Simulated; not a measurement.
**The honeycomb GaN bilayer (AB) under a gate**

Wanted: Fermi level and gate voltage of the honeycomb GaN bilayer (AB) as it is charged.

Main program and level: unnamed code; plane-wave DFT, PBE-D3(BJ), built-in PAW, in the first sound run; inputs show where later runs differ.

**1. Starting point**

The cell holds 4 atoms: 2 N and 2 Ga. Its edges and angles: a = 3.210 Å, b = 3.210 Å, c = 37.400 Å, α = 90.0°, β = 90.0°, γ = 120.0°. Regions: layer 1: honeycomb GaN, 2 atoms (1 N and 1 Ga); layer 2: honeycomb GaN, 2 atoms (1 N and 1 Ga). Vacuum lies along c.

**2. Relaxing the slab**

The starting cell is a guess, so the in-plane lattice and the atoms are relaxed first, with the slab cut off from its images along the normal.

File input.yaml:

```yaml
crystal:
  lattice:
    - [3.21, 0.0, 0.0]
    - [-1.605, 2.7799415461, 0.0]
    - [0.0, 0.0, 37.3999999994]
  atoms:
    - { symbol: "N", position: [0.6666666667, 0.3333333333, 0.4572192513] }
    - { symbol: Ga, position: [0.3333333333, 0.6666666667, 0.4572192513] }
    - { symbol: "N", position: [0.0, 0.0, 0.5427807487] }
    - { symbol: Ga, position: [0.6666666667, 0.3333333333, 0.5427807487] }
  periodic: [true, true, false]
kpoints:
  mp_grid: { grid: [12, 12, 1] }
hamiltonian:
  xc: pbe
  dispersion: d3bj
scf:
  occupations: { method: fermi_dirac, width: 0.05 }
  convergence: { dr2_threshold: 1.0e-09 }
relax:
  f_tol: 0.004
  max_steps: 90
  cell: {}
output:
  write_potential: true
  write_density: true
  volumetric_format: npy
```

On the command line:

```bash
$ dft run input.yaml --threads 4 --pin off --max-ram 16384MiB --backend cpu --events-out ev --progress --plain --runs-dir out
```

Numbers of over 12 decimals in the logs are rounded to 6 here.

Log:

```text
Warning: relax.cell: scf.convergence.dr2_threshold = 1e-9 eV is looser than the 2.29568411292e-10 eV advised for a relaxation that steers and ends on the stress (1e-10 eV for each atom of the cell: 4, times the square of relax.cell.stress_2d_tol = 0.05 N/m over 13.2 Å (the atoms' height at the walk's start and 5 Å past either face), 3.788e-2 GPa, over a crystal's default 0.05). What an SCF threshold leaves in a stress goes as its square root, and in the free energy as the threshold itself, and one threshold admits the most on a small cell: [figures from the program's tests cut] Set scf.convergence.dr2_threshold to 2.29568411292e-10 eV or tighter. [rest of the remark cut]
Engine: dft, aarch64-unknown-linux-gnu
Pseudopotentials: kind: paw
Pseudopotential: N, paw, valence charge 5, recommended cutoff 420 eV (normal), N.paw
Pseudopotential: Ga, paw, valence charge 13, recommended cutoff 420 eV (normal), Ga.paw
Functional definition: PBE
  parameter kappa = 0.804
  parameter beta = 0.066725
  exchange = pbe_x(kappa = kappa, mu = beta*pi^2/3)
  correlation = pbe_c(beta = beta)
Crystal: 4 atoms, lattice volume = 333.743 Å³
Basis set: ecut = 420 eV, 6629 PW (Γ), exchange–correlation on 48×48×500 points (8 copies of the dense FFT grid, shifted against one another)
Bands: 22, of which v1, the nominal top of the filled ones, is band 18 counted from 1 (17 counted from 0)
Symmetry: 6 space group operations
Space group: P3m1 (ITA 156), of the structure as read, at distance tolerance 6.9e-5 Å
k-points: 19 of 144 (time reversal used)
Non-local potential: N, projectors of the file, l = 0: 2, l = 1: 2, l = 2: 1
Non-local potential: Ga, projectors of the file, l = 0: 2, l = 1: 2, l = 2: 3, l = 3: 1
PAW form: soft (Blöchl's): semilocal exchange-correlation on the pseudo side does not see the compensation charge
PAW one-centre angular grid: N, 110 points (default); XC on 64 Gauss nodes
PAW one-centre angular grid: Ga, 590 points (default); XC on 64 Gauss nodes
Initial density: superposition of atomic densities (neutral atoms: chi_scale 0, normalization atom), corrected by the library's trained network
Initial wavefunctions: pseudopotential atomic-orbital guess
Functional: x = pbe(κ = 0.804, μ = 0.219515), c = pbe(β = 0.066725)
SCF iter   1: F=—  HF=-8335.004612 eV  |F-HF|=—  |Δ(HF+E_count)|=         —  Δρ=1.76e-3  dr2=3.32e-2  ethr=1.77e-3  ⟨swp⟩=9.2  Hψ=2626  notcnv=0
preconditioner: auto → Resta (q_TF=auto, 1.882 Å⁻¹)  ε∞=1.7  [insulator: Δε(μ)=1.764 eV  Ē_g=14.974 eV  σ=0.050 eV  W_gap=1.00  n_scr=22 (ndim 8)  ℏωp=12.2 eV  f_vac=0.805  D(μ)=0.00/eV (n_scr^D=0)  ε∞_Penn≈1.7  vacuum switching on, ρ_ref=1.6e-2 e/Å³]
SCF iter   2: F=—  HF=-8334.998850 eV  |F-HF|=—  |Δ(HF+E_count)|=   5.76e-3  Δρ=9.86e-4  dr2=3.40e-3  ethr=9.23e-5  ⟨swp⟩=4.0  Hψ=1150  notcnv=0
SCF iter   3: F=—  HF=-8334.998523 eV  |F-HF|=—  |Δ(HF+E_count)|=   3.27e-4  Δρ=3.66e-4  dr2=5.18e-4  ethr=9.45e-6  ⟨swp⟩=3.3  Hψ=947  notcnv=0
SCF iter   4: F=—  HF=-8334.998639 eV  |F-HF|=—  |Δ(HF+E_count)|=   1.16e-4  Δρ=1.76e-4  dr2=1.43e-4  ethr=1.44e-6  ⟨swp⟩=3.3  Hψ=834  notcnv=0
SCF iter   5: F=—  HF=-8334.998639 eV  |F-HF|=—  |Δ(HF+E_count)|=   2.94e-7  Δρ=4.45e-5  dr2=5.05e-6  ethr=3.97e-7  ⟨swp⟩=3.2  Hψ=858  notcnv=0
SCF iter   6: F=—  HF=-8334.998668 eV  |F-HF|=—  |Δ(HF+E_count)|=   2.89e-5  Δρ=2.44e-5  dr2=1.88e-6  ethr=1.40e-8  ⟨swp⟩=2.7  Hψ=825  notcnv=0
SCF iter   7: F=—  HF=-8334.998619 eV  |F-HF|=—  |Δ(HF+E_count)|=   4.93e-5  Δρ=4.49e-6  dr2=4.46e-8  ethr=5.23e-9  ⟨swp⟩=3.1  Hψ=719  notcnv=0
SCF iter   8: F=—  HF=-8334.998619 eV  |F-HF|=—  |Δ(HF+E_count)|=   8.65e-8  Δρ=1.34e-6  dr2=4.19e-9  ethr=1.24e-10  ⟨swp⟩=3.1  Hψ=901  notcnv=0
SCF iter   9: F=-8334.998619 eV  HF=-8334.998619 eV  |F-HF|=1.92e-8  |Δ(HF+E_count)|=   4.53e-8  Δρ=5.55e-7  dr2=6.49e-10  ethr=2.78e-12  ⟨swp⟩=10.6  Hψ=3260  notcnv=0
SCF 1 converged in 9 iterations: F = -8334.998619 eV  dr2 = 6.49e-10
  greatest PAW one-centre occupation: 0.996 electrons in one spin orbital (limit 2), on the Ga atom at site 1 (counted from 0), in its partial waves of l = 2
relax step   1: F+E_penalty+E_count = -8334.99861892 eV  Δ(F+E_penalty+E_count) = +0.000e0 eV  max|allowed force component| = 1.400e-1 eV/Å  Δτ_max = 0.0000 Å  P = -0.045 N/m  Ω = 333.743 Å³  fix = [c, alpha, beta]  reactions: c -0.000 N/m  (9 SCF iters, accepted)
Crystal: 4 atoms, lattice volume = 333.703 Å³
Initial density: handed on by an earlier stage of this run
Initial wavefunctions: those handed on with the density
iter 1 solved again at ethr=1.31e-3 eV; its pass at ethr=3.10e-3 eV (dr2=4.73e-1 eV) is discarded
SCF iter   1: F=—  HF=-8335.093870 eV  |F-HF|=—  |Δ(HF+E_count)|=         —  Δρ=1.25e-2  dr2=4.79e-1  ethr=1.31e-3  ⟨swp⟩=1.9  Hψ=2941  notcnv=0
preconditioner: auto → Resta (q_TF=auto, 1.882 Å⁻¹)  ε∞=1.6  [insulator: Δε(μ)=1.917 eV  Ē_g=15.353 eV  σ=0.050 eV  W_gap=1.00  n_scr=22 (ndim 8)  ℏωp=12.2 eV  f_vac=0.819  D(μ)=0.00/eV (n_scr^D=0)  ε∞_Penn≈1.6  vacuum switching on, ρ_ref=1.7e-2 e/Å³]
SCF iter   2: F=—  HF=-8334.987997 eV  |F-HF|=—  |Δ(HF+E_count)|=   1.06e-1  Δρ=5.00e-3  dr2=5.05e-2  ethr=1.31e-3  ⟨swp⟩=4.8  Hψ=1084  notcnv=0
SCF iter   3: F=—  HF=-8334.986463 eV  |F-HF|=—  |Δ(HF+E_count)|=   1.53e-3  Δρ=2.76e-3  dr2=1.18e-2  ethr=1.40e-4  ⟨swp⟩=3.8  Hψ=1081  notcnv=0
SCF iter   4: F=—  HF=-8334.990046 eV  |F-HF|=—  |Δ(HF+E_count)|=   3.58e-3  Δρ=1.70e-3  dr2=1.27e-2  ethr=3.27e-5  ⟨swp⟩=3.1  Hψ=842  notcnv=0
SCF iter   5: F=—  HF=-8334.988273 eV  |F-HF|=—  |Δ(HF+E_count)|=   1.77e-3  Δρ=3.59e-4  dr2=4.49e-4  ethr=3.27e-5  ⟨swp⟩=2.4  Hψ=707  notcnv=0
SCF iter   6: F=—  HF=-8334.988333 eV  |F-HF|=—  |Δ(HF+E_count)|=   6.03e-5  Δρ=1.32e-4  dr2=4.32e-5  ethr=1.25e-6  ⟨swp⟩=3.0  Hψ=842  notcnv=0
SCF iter   7: F=—  HF=-8334.988387 eV  |F-HF|=—  |Δ(HF+E_count)|=   5.39e-5  Δρ=2.73e-5  dr2=1.61e-6  ethr=1.20e-7  ⟨swp⟩=2.7  Hψ=772  notcnv=0
SCF iter   8: F=—  HF=-8334.988339 eV  |F-HF|=—  |Δ(HF+E_count)|=   4.78e-5  Δρ=7.53e-6  dr2=1.16e-7  ethr=4.47e-9  ⟨swp⟩=3.1  Hψ=930  notcnv=0
SCF iter   9: F=—  HF=-8334.988339 eV  |F-HF|=—  |Δ(HF+E_count)|=   1.45e-8  Δρ=2.04e-6  dr2=1.71e-8  ethr=3.21e-10  ⟨swp⟩=2.9  Hψ=904  notcnv=0
SCF iter  10: F=—  HF=-8334.988339 eV  |F-HF|=—  |Δ(HF+E_count)|=   8.28e-9  Δρ=9.46e-7  dr2=2.42e-9  ethr=4.74e-11  ⟨swp⟩=3.1  Hψ=846  notcnv=0
SCF iter  11: F=-8334.988339 eV  HF=-8334.988339 eV  |F-HF|=2.55e-10  |Δ(HF+E_count)|=   2.56e-9  Δρ=3.56e-7  dr2=3.89e-10  ethr=2.78e-12  ⟨swp⟩=10.5  Hψ=3312  notcnv=0
SCF 2 converged in 11 iterations: F = -8334.988339 eV  dr2 = 3.89e-10
[...]
SCF 3 converged in 11 iterations: F = -8335.004683 eV  dr2 = 4.31e-10
relax step   3: F+E_penalty+E_count = -8335.00468278 eV  Δ(F+E_penalty+E_count) = -6.064e-3 eV  max|allowed force component| = 2.551e-2 eV/Å  Δτ_max = 0.0629 Å  P = +0.105 N/m  Ω = 333.743 Å³  energy of the carried Pulay correction = +1.548e-7 eV  fix = [c, alpha, beta]  reactions: c +0.000 N/m  (11 SCF iters, accepted)
[...]
relax step   4: F+E_penalty+E_count = -8335.00523010 eV  Δ(F+E_penalty+E_count) = -5.473e-4 eV  max|allowed force component| = 6.508e-3 eV/Å  Δτ_max = 0.0325 Å  P = +0.178 N/m  Ω = 333.801 Å³  energy of the carried Pulay correction = -2.245e-5 eV  fix = [c, alpha, beta]  reactions: c +0.000 N/m  (9 SCF iters, accepted)
[...]
relax step   5: F+E_penalty+E_count = -8335.00526618 eV  Δ(F+E_penalty+E_count) = -3.607e-5 eV  max|allowed force component| = 5.719e-4 eV/Å  Δτ_max = 0.0065 Å  P = +0.139 N/m  Ω = 333.827 Å³  energy of the carried Pulay correction = -3.249e-5 eV  fix = [c, alpha, beta]  reactions: c +0.000 N/m  (8 SCF iters, accepted)
[...]
relax step   6: F+E_penalty+E_count = -8335.00501158 eV  Δ(F+E_penalty+E_count) = +2.546e-4 eV  max|allowed force component| = 9.762e-4 eV/Å  Δτ_max = 0.0017 Å  P = -0.197 N/m  Ω = 334.416 Å³  energy of the carried Pulay correction = -2.590e-4 eV  fix = [c, alpha, beta]  (7 SCF iters, rejected (line search))
[...]
relax step   7: F+E_penalty+E_count = -8335.00520406 eV  Δ(F+E_penalty+E_count) = +6.212e-5 eV  max|allowed force component| = 9.046e-5 eV/Å  Δτ_max = 0.0009 Å  P = +0.004 N/m  Ω = 334.063 Å³  energy of the carried Pulay correction = -1.231e-4 eV  fix = [c, alpha, beta]  reactions: c +0.000 N/m  (7 SCF iters, accepted)
Initial wavefunctions: pseudopotential atomic-orbital guess (no wavefunctions were taken with the density)
iter 1 solved again at ethr=4.39e-7 eV; its pass at ethr=3.10e-3 eV (dr2=1.58e-4 eV) is discarded
SCF iter   1: F=—  HF=-8335.004965 eV  |F-HF|=—  |Δ(HF+E_count)|=         —  Δρ=2.29e-5  dr2=4.57e-8  ethr=4.39e-7  ⟨swp⟩=4.9  Hψ=4481  notcnv=0
eigensolver tolerance schedule: the retry pair's looser diagonalisation over-reported the residual by 3452.32 of it (diagonalisation noise at 0.96 of the residual, at the tolerance the schedule requests for it); recorded, not acted on — ethr = c·dr2/N_el stays at c = 1.0e-1
preconditioner: auto → Resta (q_TF=auto, 1.882 Å⁻¹)  ε∞=1.7  [insulator: Δε(μ)=1.683 eV  Ē_g=15.074 eV  σ=0.050 eV  W_gap=1.00  n_scr=22 (ndim 8)  ℏωp=12.2 eV  f_vac=0.807  D(μ)=0.00/eV (n_scr^D=0)  ε∞_Penn≈1.7  vacuum switching on, ρ_ref=1.6e-2 e/Å³]
SCF iter   2: F=—  HF=-8335.005168 eV  |F-HF|=—  |Δ(HF+E_count)|=   2.03e-4  Δρ=1.15e-5  dr2=2.03e-8  ethr=1.27e-10  ⟨swp⟩=4.4  Hψ=1320  notcnv=0
SCF iter   3: F=—  HF=-8335.005280 eV  |F-HF|=—  |Δ(HF+E_count)|=   1.12e-4  Δρ=5.27e-6  dr2=4.06e-9  ethr=5.65e-11  ⟨swp⟩=2.7  Hψ=781  notcnv=0
iter 4 met the thresholds in force, and the SCF goes on: an eigenvalue changes by 3.92 meV, over its tolerance of 1.11 meV (output.eigenvalues, Limitations)
SCF iter   4: F=-8335.005334 eV  HF=-8335.005334 eV  |F-HF|=4.78e-7  |Δ(HF+E_count)|=   5.37e-5  Δρ=2.56e-7  dr2=2.04e-10  ethr=2.78e-12  ⟨swp⟩=14.4  Hψ=4063  notcnv=0
iter 5 met the thresholds in force, and the SCF goes on: an eigenvalue changes by 3.81 meV, over its tolerance of 1.04 meV (output.eigenvalues, Limitations)
SCF iter   5: F=-8335.005334 eV  HF=-8335.005334 eV  |F-HF|=7.59e-8  |Δ(HF+E_count)|=   4.03e-7  Δρ=7.52e-8  dr2=3.15e-11  ethr=1.00e-12  ⟨swp⟩=8.7  Hψ=3023  notcnv=0
Mixer restart at iter 5: flushing history
SCF iter   6: F=-8335.005334 eV  HF=-8335.005334 eV  |F-HF|=1.60e-10  |Δ(HF+E_count)|=   7.57e-8  Δρ=9.76e-8  dr2=4.17e-11  ethr=1.00e-12  ⟨swp⟩=8.6  Hψ=2721  notcnv=0
SCF 8 converged in 6 iterations: F = -8335.005334 eV  dr2 = 4.17e-11
relax step   8: F+E_penalty+E_count = -8335.00533424 eV  Δ(F+E_penalty+E_count) = -1.302e-4 eV  max|allowed force component| = 9.721e-5 eV/Å  Δτ_max = 0.0000 Å  P = +0.006 N/m  Ω = 334.063 Å³  fix = [c, alpha, beta]  reactions: c +0.000 N/m  stress off target by 5.82e-3 N/m on what of the cell is left free  SCF on the basis re-selected at this cell (its energy is not comparable with the rows above)  (6 SCF iters)
basis re-selected at this cell: Δ(F+E_penalty+E_count) = -1.302e-4 eV, ΔP = +0.001 N/m vs the last step (what re-selecting the basis moved, of the pressure what is left beyond the Pulay correction that the steps carried, after the strain that the cell walked since its last selection, with what the two solves' SCF thresholds leave and, on support functions, any second-order correction that the steps lacked; it is no m [...]
WARN: The output density's exchange-correlation potential varies sharply where the density is thin. Do not read a vacuum level from v_tot or v_xc, or from such a field of the output density. On a cell that repeats whose density bears no net charge and no dipole along the vacuum's axis use v_es (v_loc + v_h of the components); under efield.dipole_correction with no amplitude use v_es + v_field, which holds any externa [...]
SCF converged after 6 iterations
an eigenvalue changed by more than its tolerance at an iteration that met the thresholds in force, so the SCF went on 2 times, its first undamped step at iteration 5: the last check found none over its tolerance
Free energy (F): -8335.005334 eV
Harris-Foulkes:  -8335.005334 eV  (|F-HF|=1.60e-10)
Internal energy: -8335.005334 eV  (E = F + TS)
E sigma→0 (E₀):  -8335.005334 eV
Fermi energy:    -4.291124 eV
--- Per-component energies (eV) ---
  E_band       = -542.781778
  E_kinetic    = 489.938066
  E_local      = -103323.718701  (includes V_loc(G=0)·N_el)
  E_nonlocal   = 946.137135
  E_hartree    = 51239.523509
  E_xc         = -255.854558
  E_vxc        = -265.557991  (∫ρ·V_xc dr)
  E_paw        = -4237.139378  (= ΣΔE_a)
  E_vpaw       = -868.627042  (= ΣTr[D̂ρ^β])
  E_aug_tail   = -0.000109  (compensation charges beyond the density's cutoff)
  E_ewald      = 46806.674251
  E_disp       = -0.565549  (pairwise vdW)
  E_smearing   = -0.000000  (= −TS)
  E_closure    = 0.000000  (closes the sum)
  Σ components = -8335.005334   (vs F -8335.005334, Δ=0.00e0)
--- Forces (eV/Å), atoms counted from 1 ---
  atom   1  N      0.00000000     0.00000000     0.00005590
  atom   2  Ga     0.00000000    -0.00000000     0.00008900
  atom   3  N      0.00000000     0.00000000    -0.00004689
  atom   4  Ga    -0.00000000    -0.00000000    -0.00009694
  max |Σ_I F_I| component: 1.08e-6 eV/Å
--- 2D stress c σ (N/m, compression-positive) ---
        0.005824       0.000000      -0.000000
        0.000000       0.005824      -0.000000
       -0.000000      -0.000000       0.000000
  P = ½ c Tr σ = 0.0058 N/m
--- Band table (eV; the first three rows and the last of 19) ---
  k-point 0: bands = [... 14 lower, -5.9730, -5.9730, -5.4304, -5.4304, -3.5009, -2.1103, -0.6372, -0.0260]
  k-point 1: bands = [... 14 lower, -6.5071, -6.1165, -6.0178, -5.5712, -2.9981, -1.7253, -0.4798, 0.1028]
  k-point 2: bands = [... 14 lower, -7.2657, -6.5010, -6.4860, -5.9344, -2.1652, -1.0742, -0.0685, 0.4480]
  k-point 18: bands = [... 14 lower, -9.9217, -9.4033, -5.8228, -5.1833, -0.8475, 0.1681, 1.5721, 2.3914]
  the weakly bound empty levels are not read free of the cell's end (no_gap_told)
--- Relaxed structure (7 steps of the walk, 5 accepted, 1 SCFs on fresh bases) ---
  F+E_penalty+E_count = -8335.00533424 eV   max|allowed force component| = 9.721e-5 eV/Å   (the final SCF, on the basis selected at the relaxed cell)
  cell:  # Å, volume = 334.0627 Å³
    - [3.211537, 0.0, 0]
    - [-1.605768, 2.781272, 0]
    - [0, 0, 37.3999999994]
  atoms:
    - { symbol: N, position: [0.666667, 0.333333, 0.458948] }
    - { symbol: Ga, position: [0.333333, 0.666667, 0.459299] }
    - { symbol: N, position: [-2.523581446579583e-17, -1.850371707600889e-17, 0.541371] }
    - { symbol: Ga, position: [0.666667, 0.333333, 0.540382] }
```

Run time: 30 s. Hardware: 4 threads of Arm Neoverse V1, shared host; peak memory 0.62 GiB; 1.9 min of CPU time.

The steps of the relaxation:

```csv
step,energy less that of the first step (eV),largest force component (eV/Å),volume (Å³)
1,0.0000,0.1400,333.74
2,0.0103,0.1366,333.70
3,-0.0061,0.0255,333.74
4,-0.0066,0.0065,333.80
5,-0.0066,0.0006,333.83
6,-0.0064,0.0010,334.42
7,-0.0066,0.0001,334.06
8*,-0.0067,0.0001,334.06
```

Relaxation steps marked * repeat the geometry before them on a plane-wave basis chosen anew for their cell, so energy and pressure can jump there. Relaxation steps 2, 6 were tried and not accepted.

Forces are held to the 6 operations that the run works with; a distortion that breaks them can't arise in this run.

```csv
cell as run,before,after,change
a (Å),3.210,3.212,+0.0 %
b (Å),3.210,3.212,+0.0 %
```

The atoms that moved most (Å, along periodic axes as changes of fractional coordinates times the final cell, across vacuum about the mean position):

```csv
atom,dx,dy,dz,length
Ga4,0.000,0.000,-0.090,0.090
Ga2,0.000,0.000,0.078,0.078
N1,0.000,0.000,0.065,0.065
N3,0.000,0.000,-0.053,0.053
```

Final coordinates:

```xyz
4
Lattice="3.2115 0.0000 0.0000 -1.6058 2.7813 0.0000 0.0000 0.0000 37.4000" Properties=species:S:1:pos:R:3
N     1.6058    0.9271   17.1646
Ga    0.0000    1.8542   17.1778
N     0.0000    0.0000   20.2473
Ga    1.6058    0.9271   20.2103
```

The lattice constant a goes from 3.210 to 3.212 Å.

(Part 1 of 4 ends here.)

[Logs are printed without paths, hosts, clocks, repeated set-up lines and the standing remarks that a program may print on its own settings, such as how far it seeks lower states.]

[Hosts, paths, dates, database ids (printed as entryN), source tags and the programs' standing remarks are cut or masked in the printed files.]

[Maps of the electrostatic potential energy from the program leave out the sawtooth potential of an applied field or a dipole correction, so their vacuum need not be flat; planar profiles and work functions include it.]
